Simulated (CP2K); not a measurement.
# Core excitations of triflate

Where do the core excitations of triflate lie (S L₂,₃ edge), and which settings decide that?

Method: linear-response TDDFT with core-valence separation, all-electron GAPW, in CP2K 2026.2.

This is a report of a sequence of runs, with most program output left out.

**1. The structure**

Bond lengths: O1–S2 1.469 Å, S2–O3 1.469 Å, S2–O4 1.469 Å, S2–C5 1.870 Å, C5–F6 1.372 Å, C5–F7 1.372 Å, C5–F8 1.372 Å. Angles: O1–S2–O3 113.1°, O1–S2–O4 113.1°, O1–S2–C5 105.5°, O3–S2–O4 113.1°, O3–S2–C5 105.5°, O4–S2–C5 105.5°, S2–C5–F6 113.0°, S2–C5–F7 113.0°, S2–C5–F8 113.0°, F6–C5–F7 105.7°, F6–C5–F8 105.7°, F7–C5–F8 105.7°.

**2. Geometry**

The start structure is a rough guess, built from the bonding pattern.

The input, run.inp:

```
&GLOBAL
  PROJECT mol
  RUN_TYPE GEO_OPT
  PRINT_LEVEL LOW
  PREFERRED_DIAG_LIBRARY SCALAPACK
&END GLOBAL
&MOTION
  &GEO_OPT
    OPTIMIZER BFGS
    MAX_ITER 60
    MAX_FORCE 6.0E-4
    MAX_DR 6.0E-3
    RMS_DR 3.0E-3
  &END GEO_OPT
&END MOTION
&FORCE_EVAL
  &DFT
    BASIS_SET_FILE_NAME BASIS_MOLOPT_UZH
    POTENTIAL_FILE_NAME POTENTIAL_UZH
    CHARGE -1
    &MGRID
      CUTOFF 320
      REL_CUTOFF 40
    &END MGRID
    &POISSON
      PERIODIC NONE
      PSOLVER WAVELET
    &END POISSON
    &SCF
      EPS_SCF 1.0E-6
      MAX_SCF 60
    &END SCF
    &XC
      &XC_FUNCTIONAL PBE
      &END XC_FUNCTIONAL
    &END XC
  &END DFT
  &SUBSYS
    &CELL
      ABC 11 11 11
      PERIODIC NONE
    &END CELL
    &TOPOLOGY
      &CENTER_COORDINATES
      &END CENTER_COORDINATES
    &END TOPOLOGY
    &COORD
      O     1.567200   -0.321200    1.163500
      S     0.976100   -0.034500   -0.150700
      O     1.341000    1.290400   -0.670500
      O     1.185800   -1.114100   -1.125200
      C    -0.870700    0.030800    0.134400
      F    -1.240100    1.000000    1.032400
      F    -1.378800   -1.144900    0.625900
      F    -1.580500    0.293500   -1.009700
    &END COORD
    &KIND O
      BASIS_SET TZV2P-MOLOPT-PBE-GTH-q6
      POTENTIAL GTH-PBE-q6
    &END KIND
    &KIND S
      BASIS_SET TZV2P-MOLOPT-PBE-GTH-q6
      POTENTIAL GTH-PBE-q6
    &END KIND
    &KIND C
      BASIS_SET TZV2P-MOLOPT-PBE-GTH-q4
      POTENTIAL GTH-PBE-q4
    &END KIND
    &KIND F
      BASIS_SET TZV2P-MOLOPT-PBE-GTH-q7
      POTENTIAL GTH-PBE-q7
    &END KIND
  &END SUBSYS
&END FORCE_EVAL
```

Started as:

```console
OMP_NUM_THREADS=2 cp2k.psmp -i run.inp -o run.out
```

Run time: 3.3 min. Hardware: 2 threads of Arm Neoverse V1, shared host; peak memory 0.79 GiB; 5.4 min of CPU time.

The optimisation converged. Bond lengths (Å): O1–S2 1.467, S2–O3 1.468, S2–O4 1.467, S2–C5 1.889, C5–F6 1.371, C5–F7 1.383, C5–F8 1.371.

**3. S L₂,₃ edge, PBEh(45%), aug-cc-pVDZ**

One atom of each bonding pattern is excited: S2 (bonded to C and 3 O).

The input, run.inp:

```
&GLOBAL
  PROJECT mol
  RUN_TYPE ENERGY
  PRINT_LEVEL LOW
  PREFERRED_DIAG_LIBRARY SCALAPACK
&END GLOBAL
&FORCE_EVAL
  &DFT
    BASIS_SET_FILE_NAME EMSL_BASIS_SETS
    POTENTIAL_FILE_NAME POTENTIAL
    AUTO_BASIS RI_XAS MEDIUM
    CHARGE -1
    &MGRID
      CUTOFF 300
      REL_CUTOFF 50
      NGRIDS 5
    &END MGRID
    &QS
      METHOD GAPW
    &END QS
    &POISSON
      PERIODIC NONE
      PSOLVER WAVELET
    &END POISSON
    &SCF
      SCF_GUESS ATOMIC
      EPS_SCF 1.0E-07
      MAX_SCF 60
    &END SCF
    &RELATIVISTIC
      METHOD ZORA
      ZORA_TYPE MP
      TRANSFORMATION ATOM
    &END RELATIVISTIC
    &XC
      &XC_FUNCTIONAL
        &HYB_GGA_XC_PBEH
          _BETA 0.45
        &END HYB_GGA_XC_PBEH
      &END XC_FUNCTIONAL
      &HF
        FRACTION 0.45
        &MEMORY
          MAX_MEMORY 3600
        &END MEMORY
      &END HF
    &END XC
    &XAS_TDP
      &DONOR_STATES
        DEFINE_EXCITED BY_INDEX
        ATOM_LIST 2
        STATE_TYPES 2p
        N_SEARCH 12
        LOCALIZE
      &END DONOR_STATES
      TAMM_DANCOFF T
      N_EXCITED 16
      EXCITATIONS RCS_SINGLET
      EXCITATIONS RCS_TRIPLET
      SOC
      GRID S 150 200
      &KERNEL
        RI_REGION 3
        &XC_FUNCTIONAL
          &HYB_GGA_XC_PBEH
            _BETA 0.45
          &END HYB_GGA_XC_PBEH
        &END XC_FUNCTIONAL
        &EXACT_EXCHANGE
          FRACTION 0.45
        &END EXACT_EXCHANGE
      &END KERNEL
    &END XAS_TDP
    &LOCALIZE
    &END LOCALIZE
  &END DFT
  &SUBSYS
    &CELL
      ABC 12 12 12
      PERIODIC NONE
    &END CELL
    &TOPOLOGY
      &CENTER_COORDINATES
      &END CENTER_COORDINATES
    &END TOPOLOGY
    &COORD
      O     1.556226   -0.260289    1.184859
      S     1.012104   -0.039175   -0.159935
      O     1.283174    1.287023   -0.727311
      O     1.109226   -1.168474   -1.090886
      C    -0.851889    0.024217    0.140648
      F    -1.188771    1.024255    1.016352
      F    -1.365459   -1.157669    0.642444
      F    -1.554611    0.290112   -1.006171
    &END COORD
    &KIND O
      BASIS_SET aug-cc-pVDZ
      POTENTIAL ALL
    &END KIND
    &KIND S
      BASIS_SET aug-cc-pVDZ
      POTENTIAL ALL
    &END KIND
    &KIND C
      BASIS_SET aug-cc-pVDZ
      POTENTIAL ALL
    &END KIND
    &KIND F
      BASIS_SET aug-cc-pVDZ
      POTENTIAL ALL
    &END KIND
  &END SUBSYS
&END FORCE_EVAL
```

Elapsed: 64 s, on 2 threads; peak memory 1.8 GiB.

188 basis functions. The leading line of an atom is its first one with 35 % of the strongest within 2.5 eV of its lowest line over the strength cut. The first lines with a strength over 0.0003, states within 0.01 eV together:

| atom | energy (eV) | states | strength, one atom |
| --- | --- | --- | --- |
| S2 (bonded to C and 3 O) | 169.66 | 2 | 0.0023 |
|  | 170.76 | 3 | 0.0176 |
|  | 171.43 | 1 | 0.0004 |
|  | 171.44 | 3 | 0.0008 |
|  | 171.47 | 1 | 0.0007 |
|  | 171.54 | 2 | 0.0012 |
|  | 171.62 | 4 | 0.0010 |

Broadened with Gaussians of full width 0.5 eV, alike atoms added (oscillator strength per eV; rows of zeros left out):

| E (eV) | sum |
| --- | --- |
| 169.25 | 0.001 |
| 169.50 | 0.003 |
| 169.75 | 0.004 |
| 170.00 | 0.001 |
| 170.25 | 0.002 |
| 170.50 | 0.016 |
| 170.75 | 0.034 |
| 171.00 | 0.019 |
| 171.25 | 0.007 |
| 171.50 | 0.014 |
| 171.75 | 0.021 |
| 172.00 | 0.026 |
| 172.25 | 0.032 |
| 172.50 | 0.023 |
| 172.75 | 0.014 |
| 173.00 | 0.011 |
| 173.25 | 0.014 |
| 173.50 | 0.013 |
| 173.75 | 0.007 |
| 174.00 | 0.004 |
| 174.25 | 0.004 |
| 174.50 | 0.003 |
| 174.75 | 0.003 |
| 175.00 | 0.002 |
| 175.25 | 0.001 |
| 175.50 | 0.002 |
| 175.75 | 0.006 |
| 176.00 | 0.010 |
| 176.25 | 0.006 |
| 176.50 | 0.003 |
| 176.75 | 0.002 |
| 177.00 | 0.004 |

**4. GW2X correction, S L₂,₃ edge**

Changed: GW2X switched on. The orbitals of the earlier run with this functional and basis are copied in, so most of the SCF is skipped.

run.inp, as its differences from that of step 3:

```diff
@@ -25,3 +25,3 @@
     &SCF
-      SCF_GUESS ATOMIC
+      SCF_GUESS RESTART
       EPS_SCF 1.0E-07
@@ -72,2 +72,4 @@
       &END KERNEL
+      &GW2X
+      &END GW2X
     &END XAS_TDP
```

Wall time 30 s (2 threads); peak memory 2 GiB; 50 s of CPU time.

The closing ENERGY line (-960.439 Ha) differs from the SCF total energy (-963.045 Ha); it is printed after the GW2X step and isn't used here.

The lowest line over the strength cut lies at 172.79 eV, against 169.66 eV (PBEh(45%), aug-cc-pVDZ).

Core ionisation energies at this level: S2 171.71/171.78/172.92 eV; the 2p½ level lies 1.18 eV above the 2p3/2 pair.

**5. Another functional, S L₂,₃ edge**

Changed: functional from PBEh(45%) to PBEh(60%).

run.inp, as its differences from that of step 3:

```diff
@@ -37,3 +37,3 @@
         &HYB_GGA_XC_PBEH
-          _BETA 0.45
+          _BETA 0.60
         &END HYB_GGA_XC_PBEH
@@ -41,3 +41,3 @@
       &HF
-        FRACTION 0.45
+        FRACTION 0.6
         &MEMORY
@@ -65,3 +65,3 @@
           &HYB_GGA_XC_PBEH
-            _BETA 0.45
+            _BETA 0.60
           &END HYB_GGA_XC_PBEH
@@ -69,3 +69,3 @@
         &EXACT_EXCHANGE
-          FRACTION 0.45
+          FRACTION 0.6
         &END EXACT_EXCHANGE
```

The job ended after 63 s (2 threads; peak memory 1.8 GiB; 1.8 min of CPU time).

The lowest line over the strength cut lies at 172.39 eV, against 169.66 eV (PBEh(45%), aug-cc-pVDZ).

**6. Another basis, S L₂,₃ edge**

Changed: basis from aug-cc-pVDZ to pc-1.

run.inp, as its differences from that of step 3:

```diff
@@ -96,3 +96,3 @@
     &KIND O
-      BASIS_SET aug-cc-pVDZ
+      BASIS_SET pc-1
       POTENTIAL ALL
@@ -100,3 +100,3 @@
     &KIND S
-      BASIS_SET aug-cc-pVDZ
+      BASIS_SET pc-1
       POTENTIAL ALL
@@ -104,3 +104,3 @@
     &KIND C
-      BASIS_SET aug-cc-pVDZ
+      BASIS_SET pc-1
       POTENTIAL ALL
@@ -108,3 +108,3 @@
     &KIND F
-      BASIS_SET aug-cc-pVDZ
+      BASIS_SET pc-1
       POTENTIAL ALL
```

It took 35 s on 2 threads; peak memory 1.1 GiB.

The lowest line over the strength cut lies at 168.95 eV, against 169.66 eV (PBEh(45%), aug-cc-pVDZ).

| atom | energy (eV) | states | strength, one atom |
| --- | --- | --- | --- |
| S2 (bonded to C and 3 O) | 168.95 | 2 | 0.0030 |
|  | 169.99 | 2 | 0.0034 |
|  | 170.43 | 3 | 0.0181 |
|  | 170.46 | 1 | 0.0069 |

**7. The S L₂,₃ edge level by level**

| level | exact exchange (%) | S2 (eV) |
| --- | --- | --- |
| PBEh(45%) | 45 | 169.7 |
| PBEh(60%) | 60 | 172.4 |
| PBEh(45%) + GW2X | 45 | 172.8 |

First maxima of the broadened partial spectra.

**8. What came out**

| Item | Value |
| --- | --- |
| S L₂,₃ edge, leading lines, PBEh(45%) + GW2X | S2 173.89 eV |

Lines are vertical, at one geometry, with no vibrational structure. GW2X ionisation energies and lines can be off by 1 to 2 eV either way, and a good line position may hide errors that cancel. Rydberg lines, and the discretised continuum above threshold, depend on the basis and the box. The ion (charge -1) is isolated, with no counter-ion or solvent. In an isolated anion many lines lie above the ionisation threshold and are held only by the finite basis.

[Logs are printed without paths, hosts, clocks, repeated set-up lines and the standing remarks that a program may print on its own settings, such as how far it seeks lower states.]

[Hosts, paths, dates, database ids (printed as entryN), source tags and the programs' standing remarks are cut or masked in the printed files.]
